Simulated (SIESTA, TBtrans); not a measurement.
# Green-function transport: 9 atomic layers of AlAs(001), As-terminated, between Pt(100) leads (relaxed at zero bias, lead layers held), part 2 of 2

Aim: how much does the transmission of 9 atomic layers of AlAs(001), As-terminated, between Pt(100) leads (relaxed at zero bias, lead layers held) hang on the level of theory, and what does each level cost? The current runs along the third cell vector; the first and last atoms are layers of the leads.

SIESTA 5.4.2 and TBtrans 5.4.2; PBE, numerical atomic orbitals (DZP), PseudoDojo norm-conserving files converted to PSML; other levels are named step by step (the session's first sound run).

So far, conductance (G₀): step 5 (transmission at zero bias, case PBE, DZP, periodic) 0.0365. Also open channels of the lead: step 5 4.12.

### Step 6. Self-consistent junction, 0 V, case basis SZP

This step: PBE, numerical atomic orbitals (SZP), PseudoDojo norm-conserving files converted to PSML; periodic run of the junction (SIESTA 5.4.2).

Changed here: basis SZP. A smaller basis is cheaper as a rule and a larger one more complete; the conductance shows what that is worth. The electrode was run again at this level first.

DEV.fdf reads:

```
SystemLabel DEV
NumberOfAtoms 35
NumberOfSpecies 3
%block ChemicalSpeciesLabel
  1 78 Pt
  2 33 As
  3 13 Al
%endblock ChemicalSpeciesLabel
LatticeConstant 1.0 Ang
%block LatticeVectors
  3.970000 0.000000 0.000000
  0.000000 3.970000 0.000000
  0.000000 0.000000 38.938639
%endblock LatticeVectors
AtomicCoordinatesFormat Ang
%block AtomicCoordinatesAndAtomicSpecies
  0.000000 0.000000 0.992500 1
  1.985000 1.985000 0.992500 1
  1.985000 0.000000 2.977500 1
  0.000000 1.985000 2.977500 1
  0.000000 0.000000 4.962500 1
  1.985000 1.985000 4.962500 1
  1.985000 0.000000 6.947500 1
  0.000000 1.985000 6.947500 1
  0.000000 -0.000000 8.964557 1
  1.985000 1.985000 8.893621 1
  1.985000 -0.000000 10.868042 1
  -0.000000 1.985000 11.021324 1
  0.000000 0.000000 12.604684 2
  1.985000 -0.000000 14.092066 3
  1.985000 1.985000 15.548335 2
  0.000000 1.985000 17.016865 3
  0.000000 0.000000 18.477918 2
  1.985000 -0.000000 19.938008 3
  1.985000 1.985000 21.407454 2
  0.000000 1.985000 22.862725 3
  0.000000 0.000000 24.350144 2
  1.985000 0.000000 25.934419 1
  0.000000 1.985000 26.088553 1
  0.000000 0.000000 27.998945 1
  1.985000 1.985000 28.059533 1
  1.985000 -0.000000 30.027005 1
  -0.000000 1.985000 30.003014 1
  0.000000 0.000000 31.991139 1
  1.985000 1.985000 31.991139 1
  1.985000 0.000000 33.976139 1
  0.000000 1.985000 33.976139 1
  0.000000 0.000000 35.961139 1
  1.985000 1.985000 35.961139 1
  1.985000 0.000000 37.946139 1
  0.000000 1.985000 37.946139 1
%endblock AtomicCoordinatesAndAtomicSpecies
XC.Functional GGA
XC.Authors PBE
PAO.BasisSize SZP
PAO.EnergyShift 0.01 Ry
PAO.SplitNorm 0.15
Mesh.Cutoff 300 Ry
ElectronicTemperature 300 K
Spin non-polarized
MaxSCFIterations 200
SCF.MustConverge true
SCF.DM.Tolerance 0.0001
SCF.H.Tolerance 0.001 eV
SCF.Mixer.Method Pulay
SCF.Mixer.Weight 0.05
SCF.Mixer.History 10
WriteMullikenPop 1
%block kgrid.MonkhorstPack
  8 0 0 0.0
  0 8 0 0.0
  0 0 2 0.0
%endblock kgrid.MonkhorstPack
%block TS.Elecs
  Left
  Right
%endblock TS.Elecs
%block TS.Elec.Left
  HS ELEC.TSHS
  DM-init bulk
  chemical-potential Left
  semi-inf-direction -A3
  electrode-position 1
  bulk true
  Eta 0.0001 eV
  Out-of-core true
  tbt.Out-of-core false
%endblock TS.Elec.Left
%block TS.Elec.Right
  HS ELEC.TSHS
  DM-init bulk
  chemical-potential Right
  semi-inf-direction +A3
  electrode-position end -1
  bulk true
  Eta 0.0001 eV
  Out-of-core true
  tbt.Out-of-core false
%endblock TS.Elec.Right
%block TS.ChemPots
  Left
  Right
%endblock TS.ChemPots
%block TS.ChemPot.Left
  mu V/2
  contour.eq
    begin
      C-Left
      T-Left
    end
%endblock TS.ChemPot.Left
%block TS.Contour.C-Left
  part circle
  from -120.0 eV + V/2 to -10 kT + V/2
  points 40
  method g-legendre
%endblock TS.Contour.C-Left
%block TS.Contour.T-Left
  part tail
  from prev to inf
  points 10
  method g-fermi
%endblock TS.Contour.T-Left
%block TS.ChemPot.Right
  mu -V/2
  contour.eq
    begin
      C-Right
      T-Right
    end
%endblock TS.ChemPot.Right
%block TS.Contour.C-Right
  part circle
  from -120.0 eV - V/2 to -10 kT - V/2
  points 40
  method g-legendre
%endblock TS.Contour.C-Right
%block TS.Contour.T-Right
  part tail
  from prev to inf
  points 10
  method g-fermi
%endblock TS.Contour.T-Right
TS.Elecs.Neglect.Principal true
TS.Contours.Eq.Pole 2.5 eV
%block TS.Contours.nEq
  neq
%endblock TS.Contours.nEq
%block TS.Contour.nEq.neq
  part line
  from -|V|/2 - 5 kT to |V|/2 + 5 kT
  delta 0.02 eV
  method mid-rule
%endblock TS.Contour.nEq.neq
Diag.ParallelOverK true
SaveElectrostaticPotential true
DM.UseSaveDM true
SolutionMethod diagon
TS.HS.Save true
```

Command:

```
> OMP_NUM_THREADS=1 mpirun -n 4 siesta DEV.fdf > szp.scf0.out
```

Wall time 6.4 min (4 MPI ranks of Arm Neoverse V1, shared host); peak memory 1.3 GiB.

This step gave:

| Quantity | Value |
| --- | --- |
| free energy | -107037.0280 eV |
| Fermi energy | -2.698 eV |
| orbitals | 444 |
| lead step | 0.002318 eV |

Counted from each run's Fermi level, the end layer's on-site energies lie 0.0023 eV from those of the bulk electrode, a small step on average. The largest force on an atom between the electrode layers is 0.35 eV/Å.

### Step 7. T(E) at 0 V, case basis SZP

This step: PBE, numerical atomic orbitals (SZP), PseudoDojo norm-conserving files converted to PSML; Hamiltonian of the periodic cell between leads' self-energies (TBtrans 5.4.2).

TBT.fdf reads:

```
TS.Voltage 0 eV
TBT.HS DEV.TSHS
%block TBT.k
  14 0 0 0.0
  0 14 0 0.0
  0 0 1 0.0
%endblock TBT.k
%block TBT.Contour.line
  from -1.02 eV to 1.02 eV
  delta 0.04 eV
  method mid-rule
%endblock TBT.Contour.line
TBT.T.Bulk true
TBT.DOS.Gf true
TBT.T.Eig 0
TBT.Elecs.Eta 0.0001 eV
%include DEV.fdf
```

Command:

```
> OMP_NUM_THREADS=1 mpirun -n 4 tbtrans TBT.fdf > szp.tbt0.out
```

The job ended after 3 min (4 MPI ranks; peak memory 0.21 GiB).

This step gave:

- transmission at the Fermi level: 0.05699
- open channels of the lead: 4.175
- conductance: 0.03662 G₀

One spin. The transmission by energy, zero at the Fermi level:

```tsv
energy (eV)	transmission
-1.000	0.0201
-0.960	0.0171
-0.880	0.0155
-0.840	0.0141
-0.800	0.0145
-0.720	0.0157
-0.680	0.0166
-0.640	0.0170
-0.560	0.0163
-0.520	0.0168
-0.440	0.0192
-0.400	0.0201
-0.360	0.0197
-0.280	0.0248
-0.240	0.0253
-0.200	0.0275
-0.120	0.0443
-0.080	0.0352
-0.040	0.0276
0.000	0.0570
0.040	0.0226
0.080	0.0331
0.120	0.0275
0.200	0.0335
0.240	0.0483
0.280	0.0467
0.320	0.0484
0.360	0.0400
0.400	0.0341
0.440	0.0312
0.520	0.0294
0.560	0.0304
0.640	0.0453
0.680	0.0396
0.720	0.0505
0.800	0.0500
0.840	0.0638
0.880	0.0704
0.960	0.0827
1.000	0.0774
```

The conductance is 0.0366 G0, within 0.5 % of that of the case PBE, DZP, periodic. That is a thermal mean; T at the Fermi level itself gives 0.0570 G0, and T(E) is not smooth near it. Per area that is a resistance of 0.0556 Ω µm².

### Step 8. The ladder of levels

This step: transmission of one junction over levels of basis, functional and code, with cost (SIESTA post-processed).

The levels are set side by side. They share one geometry, unless a row names other leads, so they differ by the settings that each row names.

Times from shared hosts. Ladder, by row:

```tsv
level	program	T at E_F, sum over listed spins	conductance (G0)	r.m.s. of T(E) from the first row	core-minutes, all zero-bias steps
PBE, DZP, periodic	TBtrans	0.05409	0.03654	0	135.8
basis SZP	TBtrans	0.05699	0.03662	0.005835	38.55
```

1e-10 stands for smaller values and for energies where a level's lead has no channel. Transmission against energy, zero at the Fermi level:

```tsv
energy (eV)	PBE, DZP, periodic	basis SZP
-1.000	0.0196	0.0201
-0.920	0.0161	0.0164
-0.800	0.0141	0.0145
-0.720	0.0154	0.0157
-0.600	0.0174	0.0182
-0.520	0.0157	0.0168
-0.440	0.0183	0.0192
-0.320	0.0252	0.0253
-0.240	0.0249	0.0253
-0.160	0.0267	0.0272
-0.120	0.0439	0.0443
-0.040	0.0253	0.0276
0.000	0.0541	0.0570
0.040	0.0255	0.0226
0.160	0.0407	0.0343
0.240	0.0507	0.0483
0.320	0.0544	0.0484
0.440	0.0346	0.0312
0.520	0.0333	0.0294
0.600	0.0338	0.0284
0.720	0.0612	0.0505
0.800	0.0649	0.0500
0.840	0.0842	0.0638
0.920	0.0817	0.0785
1.000	0.0840	0.0774
```

### Step 9. What came out

- conductance, PBE, DZP, periodic: 0.0365 G₀
- conductance, basis SZP: 0.0366 G₀
- largest force component left on a free atom in the relaxation shown, at its settings: 0.0908 eV/Å

In words: The conductance is 0.0365 G0 by PBE, DZP, periodic and spans 0.0365 (PBE, DZP, periodic) to 0.0366 G0 (basis SZP) over the 2 levels of the ladder counted here; side tests aren't counted. So the choice hardly matters here. In the case PBE, DZP, periodic the junction passes 0.89 % of what the lead's channels allow. Among rungs that give a conductance the cost spans 39 to 136 core-minutes on shared hosts, where costs within about 30 % count as alike and the number of cycles enters too; among the ladder's rungs the cheapest within 10 % of the conductance by PBE, DZP, periodic is basis SZP, a match at the Fermi level that need not hold over the whole curve. In the case basis SZP T(E) doesn't run one way near the Fermi level; it lies from 0.023 to 0.057 within 0.08 eV. The transverse mesh and the energy step were not refined, so the conductance is not shown to be converged. The barrier is strained to the lead's lattice, with one termination and registry; semilocal functionals give it too small a gap. Spin-orbit coupling is left out. Of the session's 8 records, 1 is not shown: repeated electrode runs and relaxations, cycles of the same form as earlier ones, some side tests of settings, or summaries that rest on unsound runs.

[Logs are printed without paths, hosts, clocks, repeated set-up lines and the standing remarks that a program may print on its own settings, such as how far it seeks lower states.]

[Hosts, paths, dates, database ids (printed as entryN), source tags and the programs' standing remarks are cut or masked in the printed files.]
